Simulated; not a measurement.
**Simulated STM of V monolayer on Be(0001), started antiferromagnetic**

What would an STM show on V monolayer on Be(0001), started antiferromagnetic at several biases?

Program: an electronic-structure code. Level of theory: plane-wave DFT, PBE, built-in PAW, in the first sound run; inputs show where later runs differ. Results are calculated unless marked as measured.

This is a report of a sequence of runs, with most program output left out.

## 1. Starting point

The cell holds 10 atoms: 8 Be and 2 V. Its edges and angles: a = 4.580 Å, b = 2.290 Å, c = 24.177 Å, α = 90.0°, β = 90.0°, γ = 60.0°. Vacuum lies along c.

## 2. Relaxing the slab

The structure is relaxed first, because levels and dipoles at a surface follow the positions of the outer atoms.

The input, input.yaml:

```yaml
crystal:
  lattice:
    - [4.58, 0.0, 0.0]
    - [1.145, 1.9831981747, 0.0]
    - [0.0, 0.0, 24.17686]
  atoms:
    - { symbol: Be, position: [0.0, 0.0, 0.3515758457] }
    - { symbol: Be, position: [0.5, 0.0, 0.3515758457] }
    - { symbol: Be, position: [0.33333333, 0.66666667, 0.4257879228] }
    - { symbol: Be, position: [0.83333333, 0.66666667, 0.4257879228] }
    - { symbol: Be, position: [0.0, 0.0, 0.5] }
    - { symbol: Be, position: [0.5, 0.0, 0.5] }
    - { symbol: Be, position: [0.33333333, 0.66666667, 0.5742120772] }
    - { symbol: Be, position: [0.83333333, 0.66666667, 0.5742120772] }
    - { symbol: V, position: [0.0, 0.0, 0.6484241543], spin: 3.0 }
    - { symbol: V, position: [0.5, 0.0, 0.6484241543], spin: -3.0 }
magnetization:
  spin_polarized: true
kpoints:
  mp_grid: { grid: [7, 14, 1] }
hamiltonian:
  xc: pbe
scf:
  occupations: { method: fermi_dirac, width: 0.1 }
  convergence: { dr2_threshold: 1.0e-08 }
efield:
  axis: 3
  dipole_correction: true
  ramp_position: 0.97
  ramp_width: 0.06
relax:
  f_tol: 0.015
  max_steps: 90
  constraints: [{ sites: [0, 1, 2, 3] }]
output:
  write_potential: true
  write_density: true
  volumetric_format: npy
```

Run with:

```bash
dft run input.yaml --threads 2 --pin off --max-ram 3072MiB --backend cpu --events-out ev --progress --plain --runs-dir out
```

The job ended after 37 s (2 threads of AMD EPYC 9R45, shared host; peak memory 0.77 GiB; 74 s of CPU time).

Step by step:

```tsv
step	energy less that of the first step (eV)	largest force component (eV/Å)
1	0.0000	2.7133
2	-0.6166	1.0750
3	-0.7913	0.1400
4	-0.7955	0.0126
```

The run keeps the 2 symmetry operations that it works with, so distortions that break them were not tested.

The atoms that moved most (Å):

```tsv
atom	dx	dy	dz	length
V10	0.000	0.000	0.386	0.386
V9	0.000	0.000	0.386	0.386
Be8	0.000	0.000	0.032	0.032
Be7	0.000	0.000	0.032	0.032
Be5	0.000	0.000	0.012	0.012
Be6	0.000	0.000	0.012	0.012
```

Numbers from this step:

```
energy at zero smearing        : -6563.0018 eV
work function, upper face      : 5.998 eV
work function, lower face      : 5.325 eV
dipole along the normal        : -0.03377 e·Å
step between the vacuum levels : 0.6729 eV
```

The relaxation took 4 steps and lowered the energy by 0.80 eV; the largest force on the free atoms ends at 0.013 eV/Å.

The work function of the upper face is 6.00 eV.

## 3. Band densities for the images

This step: plane-wave DFT, PBE, built-in PAW; Tersoff-Hamann images.

In the Tersoff-Hamann model the current follows the density of the states between the Fermi level and the bias, at the tip's place. That density is a faint tail, so the mesh is dense, empty bands are added and converged tightly, and narrow windows give the spectrum.

The input, input.yaml:

```yaml
crystal:
  lattice:
    - [4.58, 0.0, 0.0]
    - [1.145, 1.9831981747, 0.0]
    - [0.0, 0.0, 24.17686]
  atoms:
    - { symbol: Be, position: [0.0, 0.0, 0.3515758457] }
    - { symbol: Be, position: [0.5, 0.0, 0.3515758457] }
    - { symbol: Be, position: [0.33333333, 0.66666667, 0.4257879228] }
    - { symbol: Be, position: [0.83333333, 0.66666667, 0.4257879228] }
    - { symbol: Be, position: [-4.0e-10, 4.0e-10, 0.5004987674] }
    - { symbol: Be, position: [0.4999999988, 1.2e-09, 0.5004987507] }
    - { symbol: Be, position: [0.3333333981, 0.6666666019, 0.5755502225] }
    - { symbol: Be, position: [0.8333332647, 0.6666667353, 0.5755502242] }
    - { symbol: V, position: [4.03e-08, -4.03e-08, 0.6643883409], spin: 3.0 }
    - { symbol: V, position: [0.4999999802, 1.98e-08, 0.6643884794], spin: -3.0 }
magnetization:
  spin_polarized: true
kpoints:
  mp_grid: { grid: [18, 30, 1] }
hamiltonian:
  xc: pbe
scf:
  occupations: { method: fermi_dirac, width: 0.05 }
  convergence: { dr2_threshold: 1.0e-09 }
  n_extra_bands: 22
efield:
  axis: 3
  dipole_correction: true
  ramp_position: 0.97
  ramp_width: 0.06
output:
  band_densities:
    - { e_range: [-0.2, 0] }
    - { e_range: [-0.7, 0] }
    - { e_range: [-1.5, 0] }
    - { e_range: [0, 0.2] }
    - { e_range: [0, 0.7] }
    - { e_range: [0, 1.5] }
    - { e_range: [-2.0, -1.8] }
    - { e_range: [-1.8, -1.6] }
    - { e_range: [-1.6, -1.4] }
    - { e_range: [-1.4, -1.2] }
    - { e_range: [-1.2, -1.0] }
    - { e_range: [-1.0, -0.8] }
    - { e_range: [-0.8, -0.6] }
    - { e_range: [-0.6, -0.4] }
    - { e_range: [-0.4, -0.2] }
    - { e_range: [0.2, 0.4] }
    - { e_range: [0.4, 0.6] }
    - { e_range: [0.6, 0.8] }
    - { e_range: [0.8, 1.0] }
    - { e_range: [1.0, 1.2] }
    - { e_range: [1.2, 1.4] }
    - { e_range: [1.4, 1.6] }
    - { e_range: [1.6, 1.8] }
    - { e_range: [1.8, 2.0] }
  band_residual_tolerance: 0.0001
  dos: { projected: true, e_range: [-5, 4] }
  write_potential: true
  write_density: true
  volumetric_format: npy
```

The job ended after 2.1 min (2 threads; peak memory 2.5 GiB; 4.1 min of CPU time).

This step gave:

```yaml
energy_at_zero_smearing: -6562.9916 eV
work_function_upper_face: 6.032 eV
work_function_lower_face: 5.319 eV
dipole_along_the_normal: -0.03580 e·Å
decay_constant_at_minus_0p2_v: 1.453 Å⁻¹
decay_constant_at_minus_0p7_v: 1.299 Å⁻¹
decay_constant_at_minus_1p5_v: 1.318 Å⁻¹
decay_constant_at_plus_0p2_v: 1.484 Å⁻¹
decay_constant_at_plus_0p7_v: 1.487 Å⁻¹
decay_constant_at_plus_1p5_v: 1.522 Å⁻¹
step_between_the_vacuum_levels: 0.7133 eV
```

Tip height over the top atom over a1 and a2. Constant current at the density 1.598e-05 e/Å^3, sample bias +0.2 V.

Ten even steps from '_' (2.986 Å) to '@' (3.015 Å):
```
____--++****==..____--++****==..
____::==**++--..____::==**++--..
....::==++++--::....::==++++--::
..::--==++++--::..::--==++++--::
::--==++++++--::::--==++++++--::
--==++****++------==++****++----
--==******++==----==******++==--
--++######++==----++######++==--
--++##%%%%**==----++##%%%%**==--
--++%%@@%%**==::--++%%@@%%**==::
--++%%@@@@##==::--++%%@@@@##==::
::==##@@@@##==::::==##@@@@##==::
..--**@@@@##==....--**@@@@##==..
__::++%%%%##==..__::++%%%%##==..
__..==##%%##==..__..==##%%##==..
__..--**##**==..__..--**##**==..
```
Columns: a1 from 0 to 0.938; rows upwards: a2 from 0 to 0.938.

Tip height over the top atom over a1 and a2. Constant current at the density 5.880e-05 e/Å^3, sample bias +0.7 V.

Values in Å, 16 rows by 16 columns:
```
2.981 2.984 2.991 3.000 3.005 3.003 2.996 2.987 2.981 2.984 2.991 3.000 3.005 3.003 2.996 2.987
2.984 2.985 2.990 2.998 3.004 3.004 2.998 2.990 2.984 2.985 2.990 2.998 3.004 3.004 2.998 2.990
2.989 2.988 2.991 2.997 3.003 3.004 3.001 2.994 2.989 2.988 2.991 2.997 3.003 3.004 3.001 2.994
2.994 2.992 2.994 2.998 3.002 3.004 3.003 2.998 2.994 2.992 2.994 2.998 3.002 3.004 3.003 2.998
2.999 2.997 2.997 3.000 3.002 3.004 3.004 3.002 2.999 2.997 2.997 3.000 3.002 3.004 3.004 3.002
3.003 3.002 3.002 3.002 3.003 3.004 3.004 3.004 3.003 3.002 3.002 3.002 3.003 3.004 3.004 3.004
3.006 3.006 3.006 3.005 3.004 3.003 3.004 3.005 3.006 3.006 3.006 3.005 3.004 3.003 3.004 3.005
3.007 3.009 3.010 3.008 3.005 3.003 3.002 3.004 3.007 3.009 3.010 3.008 3.005 3.003 3.002 3.004
3.006 3.010 3.013 3.011 3.007 3.002 3.000 3.001 3.006 3.010 3.013 3.011 3.007 3.002 3.000 3.001
3.003 3.009 3.014 3.013 3.008 3.002 2.997 2.998 3.003 3.009 3.014 3.013 3.008 3.002 2.997 2.998
2.999 3.007 3.013 3.014 3.009 3.001 2.995 2.994 2.999 3.007 3.013 3.014 3.009 3.001 2.995 2.994
2.994 3.002 3.010 3.013 3.010 3.001 2.993 2.990 2.994 3.002 3.010 3.013 3.010 3.001 2.993 2.990
2.989 2.997 3.007 3.012 3.009 3.001 2.991 2.986 2.989 2.997 3.007 3.012 3.009 3.001 2.991 2.986
2.984 2.992 3.002 3.009 3.009 3.001 2.991 2.984 2.984 2.992 3.002 3.009 3.009 3.001 2.991 2.984
2.981 2.988 2.998 3.006 3.008 3.002 2.992 2.983 2.981 2.988 2.998 3.006 3.008 3.002 2.992 2.983
2.980 2.985 2.994 3.003 3.006 3.003 2.993 2.984 2.980 2.985 2.994 3.003 3.006 3.003 2.993 2.984
```
Columns: a1 from 0 to 0.938; rows upwards: a2 from 0 to 0.938.

Tip height over the top atom over a1 and a2. Constant current at the density 5.880e-05 e/Å^3, sample bias +0.7 V, tip polarisation 0.4 along the up spin.

Ten even steps from '0' (2.980 Å) to '9' (3.014 Å):
```
0135764201357642
1125775211257752
2235676422356764
4345676543456765
5555677655556776
6666677766666777
7777767777777677
7888766778887667
7899765678997656
6899865568998655
5799864457998644
4689863246898632
2579863125798631
1368863113688631
0257863002578630
0146763101467631
```
Columns: a1 from 0 to 0.938; rows upwards: a2 from 0 to 0.938.

Tip height over the top atom over a1 and a2. Constant current at the density 1.762e-04 e/Å^3, sample bias +1.5 V, tip polarisation 0.4 along the up spin.

Values in Å, 16 rows by 16 columns:
```
2.995 2.996 2.998 3.001 3.003 3.002 3.000 2.997 2.995 2.996 2.998 3.001 3.003 3.002 3.000 2.997
2.996 2.996 2.999 3.002 3.004 3.004 3.002 2.999 2.996 2.996 2.999 3.002 3.004 3.004 3.002 2.999
2.998 2.997 2.999 3.002 3.005 3.006 3.004 3.001 2.998 2.997 2.999 3.002 3.005 3.006 3.004 3.001
2.999 2.998 2.999 3.002 3.005 3.007 3.006 3.003 2.999 2.998 2.999 3.002 3.005 3.007 3.006 3.003
3.001 2.999 2.999 3.002 3.005 3.007 3.007 3.004 3.001 2.999 2.999 3.002 3.005 3.007 3.007 3.004
3.002 2.999 2.999 3.001 3.004 3.006 3.007 3.005 3.002 2.999 2.999 3.001 3.004 3.006 3.007 3.005
3.002 3.000 2.999 3.000 3.003 3.005 3.006 3.005 3.002 3.000 2.999 3.000 3.003 3.005 3.006 3.005
3.002 3.000 2.999 2.999 3.001 3.004 3.005 3.004 3.002 3.000 2.999 2.999 3.001 3.004 3.005 3.004
3.002 3.000 2.999 2.999 3.000 3.002 3.003 3.003 3.002 3.000 2.999 2.999 3.000 3.002 3.003 3.003
3.001 3.000 2.999 2.998 2.999 3.000 3.001 3.001 3.001 3.000 2.999 2.998 2.999 3.000 3.001 3.001
2.999 2.999 2.998 2.998 2.998 2.998 2.999 2.999 2.999 2.999 2.998 2.998 2.998 2.998 2.999 2.999
2.998 2.998 2.998 2.998 2.998 2.997 2.997 2.997 2.998 2.998 2.998 2.998 2.998 2.997 2.997 2.997
2.996 2.997 2.998 2.998 2.998 2.997 2.996 2.996 2.996 2.997 2.998 2.998 2.998 2.997 2.996 2.996
2.995 2.997 2.998 2.999 2.999 2.997 2.996 2.995 2.995 2.997 2.998 2.999 2.999 2.997 2.996 2.995
2.995 2.996 2.998 3.000 3.000 2.999 2.997 2.995 2.995 2.996 2.998 3.000 3.000 2.999 2.997 2.995
2.995 2.996 2.998 3.001 3.001 3.000 2.998 2.996 2.995 2.996 2.998 3.001 3.001 3.000 2.998 2.996
```
Columns: a1 from 0 to 0.938; rows upwards: a2 from 0 to 0.938.

Density over a1 and a2. Constant height 5 Å over the top atom, sample bias -0.7 V, tip polarisation 0.4 along the up spin.

Ten even steps from '0' (8.43 × 1e-6 e/Å³) to '9' (8.45 × 1e-6 e/Å³):
```
1157887411578874
2146677621466776
4346557743465577
6556546765565467
8666534787665347
8877534798775347
9988644699886446
9998755699987556
8999865689998656
8999876689998756
7999875579998755
6899975468999754
4799974247999742
2589985125899851
0379985103799851
0268986202689862
```
Columns: a1 from 0 to 0.938; rows upwards: a2 from 0 to 0.938.

Local density of states 4 A over the top atom against energy, zero at the Fermi level; values in e/(Å³ eV):

```tsv
energy (eV)	mean over the cell	over the first top atom	over the second top atom	over V (atom 9)	over Be (atom 7)
-1.90	2.6e-6	2.3e-6	2.3e-6	2.3e-6	2.7e-6
-1.70	1.9e-6	1.8e-6	1.8e-6	1.8e-6	2.0e-6
-1.50	1.4e-6	1.3e-6	1.3e-6	1.3e-6	1.5e-6
-1.30	2.3e-7	1.8e-7	1.8e-7	1.8e-7	2.6e-7
-1.10	2.4e-6	2.3e-6	2.3e-6	2.3e-6	2.5e-6
-0.90	7.1e-6	6.9e-6	6.9e-6	6.9e-6	7.2e-6
-0.70	5.9e-5	5.8e-5	5.8e-5	5.8e-5	5.9e-5
-0.50	5.5e-4	5.5e-4	5.5e-4	5.5e-4	5.5e-4
-0.30	3.2e-5	3.2e-5	3.2e-5	3.2e-5	3.2e-5
-0.10	1.0e-5	1.0e-5	1.0e-5	1.0e-5	1.0e-5
0.10	4.2e-6	4.2e-6	4.2e-6	4.2e-6	4.2e-6
0.30	5.0e-6	4.9e-6	4.9e-6	4.9e-6	5.0e-6
0.50	3.5e-6	3.4e-6	3.4e-6	3.4e-6	3.6e-6
0.70	5.3e-6	5.2e-6	5.2e-6	5.2e-6	5.4e-6
0.90	4.3e-6	4.2e-6	4.2e-6	4.2e-6	4.4e-6
1.10	6.8e-6	6.7e-6	6.7e-6	6.7e-6	7.0e-6
1.30	8.4e-6	8.5e-6	8.5e-6	8.5e-6	8.5e-6
1.50	9.7e-6	1.0e-5	1.0e-5	1.0e-5	9.9e-6
1.70	5.3e-6	6.5e-6	6.5e-6	6.5e-6	5.9e-6
1.90	6.6e-6	7.5e-6	7.5e-6	7.5e-6	6.2e-6
```

Table of spin polarisation of the vacuum states at 4 A by energy, zero at the Fermi level:

```tsv
energy (eV)	mean over the cell	over the first top atom	over the second top atom	over V (atom 9)	over Be (atom 7)
-1.90	2.2e-7	3.1e-6	-2.4e-6	3.1e-6	-1.9e-6
-1.70	-4.0e-7	9.9e-7	-1.9e-6	9.9e-7	-3.4e-7
-1.50	9.3e-8	7.2e-7	-4.8e-7	7.2e-7	9.4e-7
-1.30	6.5e-7	3.9e-6	-2.9e-6	3.9e-6	-3.3e-6
-1.10	-2.0e-7	-6.3e-7	1.7e-7	-6.3e-7	2.9e-6
-0.90	-8.8e-8	-3.7e-7	1.5e-7	-3.7e-7	7.3e-7
-0.70	-1.4e-8	2.1e-6	-2.1e-6	2.1e-6	-4.3e-7
-0.50	6.9e-10	5.6e-7	-5.6e-7	5.6e-7	-2.7e-7
-0.30	5.3e-8	-7.0e-7	8.3e-7	-7.0e-7	-2.9e-7
-0.10	-8.5e-8	-8.8e-7	6.6e-7	-8.8e-7	5.0e-7
0.10	2.3e-7	-2.7e-6	3.1e-6	-2.7e-6	2.0e-6
0.30	-1.2e-6	1.4e-6	-2.9e-6	1.4e-6	-1.5e-6
0.50	-6.8e-7	-5.2e-6	3.3e-6	-5.2e-6	6.3e-6
0.70	-1.2e-6	-1.3e-6	3.1e-6	-1.3e-6	2.6e-7
0.90	3.3e-7	-2.3e-6	2.2e-6	-2.3e-6	2.0e-6
1.10	1.8e-7	-3.0e-6	1.4e-6	-3.0e-6	2.5e-6
1.30	-1.6e-6	-4.5e-6	2.7e-6	-4.5e-6	-3.7e-6
1.50	-1.1e-6	-4.9e-6	1.3e-6	-4.9e-6	-3.2e-6
1.70	3.8e-7	-5.1e-6	3.3e-6	-5.1e-6	4.3e-6
1.90	7.6e-7	2.5e-6	-1.3e-6	2.5e-6	1.9e-6
```

States from 0 to 1.5 eV. The planar mean of the window's density by height over the top atom:

```tsv
height over the top atom (Å)	planar mean of the window's density (e/Å³)
1.50	0.0125
1.75	0.00648
2.00	0.00324
2.25	0.00159
2.50	7.7e-4
2.75	3.7e-4
3.00	1.8e-4
3.25	8.4e-5
3.50	4.0e-5
3.75	1.9e-5
4.00	8.7e-6
4.25	4.1e-6
4.50	1.9e-6
4.75	8.7e-7
5.00	4.0e-7
5.25	1.8e-7
5.50	8.4e-8
5.75	3.9e-8
6.00	1.8e-8
6.25	8.2e-9
6.50	3.8e-9
6.75	1.8e-9
```

Projected DOS per atom over height of the atomic layer and energy from the Fermi level. Layers: Be2 Be2 Be2 Be2 V2 from below.

Values in states/eV, 22 rows by 5 columns, each cell a mean:
```
0.10 0.17 0.07 0.04 0.63
0.08 0.06 0.10 0.09 1.34
0.20 0.09 0.15 0.22 1.80
0.06 0.07 0.05 0.19 1.54
0.02 0.03 0.06 0.07 1.45
0.02 0.03 0.10 0.06 1.41
0.02 0.03 0.03 0.03 1.28
0.02 0.02 0.01 0.02 1.02
0.03 0.03 0.02 0.02 1.10
0.05 0.03 0.03 0.02 1.07
0.08 0.07 0.05 0.06 1.77
0.14 0.12 0.08 0.05 1.52
0.10 0.09 0.06 0.04 0.48
0.13 0.12 0.06 0.06 0.93
0.21 0.12 0.08 0.09 1.58
0.18 0.11 0.10 0.06 1.45
0.18 0.09 0.11 0.06 1.16
0.20 0.12 0.11 0.09 1.15
0.18 0.13 0.13 0.11 0.75
0.18 0.15 0.17 0.14 0.48
0.18 0.16 0.17 0.17 0.25
0.18 0.16 0.18 0.18 0.18
```
Columns: height of the atomic layer (Å) from 8.5 to 16.1 (not evenly spaced); rows upwards: energy from the Fermi level (eV) from -4.97 to 3.92.

Band density in the ca plane at fractional y = 0.000, with atoms of Be and V within 0.2 Å of it.

Ten steps, logarithmic in the rise over the least value, from '0' (0.00 Å⁻³) to '9' (0.20 Å⁻³), each cell a mean:
```
12232223333322111112223589753100000000000000
11233222332222221111222357532100000000000000
11233222222112221111112345432100000000000000
11233222332222221111122356532100000000000000
12233223333222221112223478642100000000000000
12332233333322111112234689863100000000000000
12232223333222111112223589753100000000000000
11233222332222221111222357532100000000000000
11233222222112221111112345432100000000000000
11233222332222221111122356532100000000000000
12233223333222221112223468642100000000000000
12332233333322111112234689863100000000000000
```
Columns run along c (16.0 Å, from fractional 0.29 to 0.95 of the cell), rows up along a (4.6 Å). Atoms in or near the plane, at fractional coordinates: Be at (0.35, 0.00), Be at (0.35, 0.50), Be at (0.50, 0.00), Be at (0.50, 0.50), V at (0.66, 0.00), V at (0.66, 0.50).

Band density in the ca plane at fractional y = 0.000, with atoms of Be and V within 0.2 Å of it.

Values in Å⁻³, 7 rows by 16 columns, each cell a mean:
```
0.01 0.03 0.02 0.03 0.02 0.01 0.01 0.02 0.12 0.29 0.06 0.01 0.00 0.00 0.00 0.00
0.01 0.03 0.02 0.02 0.01 0.02 0.01 0.01 0.03 0.07 0.05 0.01 0.00 0.00 0.00 0.00
0.01 0.03 0.02 0.03 0.02 0.01 0.01 0.02 0.08 0.21 0.06 0.01 0.00 0.00 0.00 0.00
0.01 0.02 0.02 0.03 0.02 0.01 0.01 0.03 0.22 0.49 0.07 0.01 0.00 0.00 0.00 0.00
0.01 0.03 0.02 0.02 0.01 0.02 0.01 0.02 0.04 0.12 0.05 0.01 0.00 0.00 0.00 0.00
0.01 0.03 0.02 0.02 0.01 0.02 0.01 0.01 0.03 0.09 0.05 0.01 0.00 0.00 0.00 0.00
0.01 0.02 0.02 0.03 0.02 0.01 0.01 0.02 0.19 0.43 0.07 0.01 0.00 0.00 0.00 0.00
```
Columns run along c (16.0 Å, from fractional 0.29 to 0.95 of the cell), rows up along a (4.6 Å). Atoms in or near the plane, at fractional coordinates: Be at (0.35, 0.00), Be at (0.35, 0.50), Be at (0.50, 0.00), Be at (0.50, 0.50), V at (0.66, 0.00), V at (0.66, 0.50).

(Part 1 of 2 ends here.)

[Logs are printed without paths, hosts, clocks, repeated set-up lines and the standing remarks that a program may print on its own settings, such as how far it seeks lower states.]

[Hosts, paths, dates, database ids (printed as entryN), source tags and the programs' standing remarks are cut or masked in the printed files.]
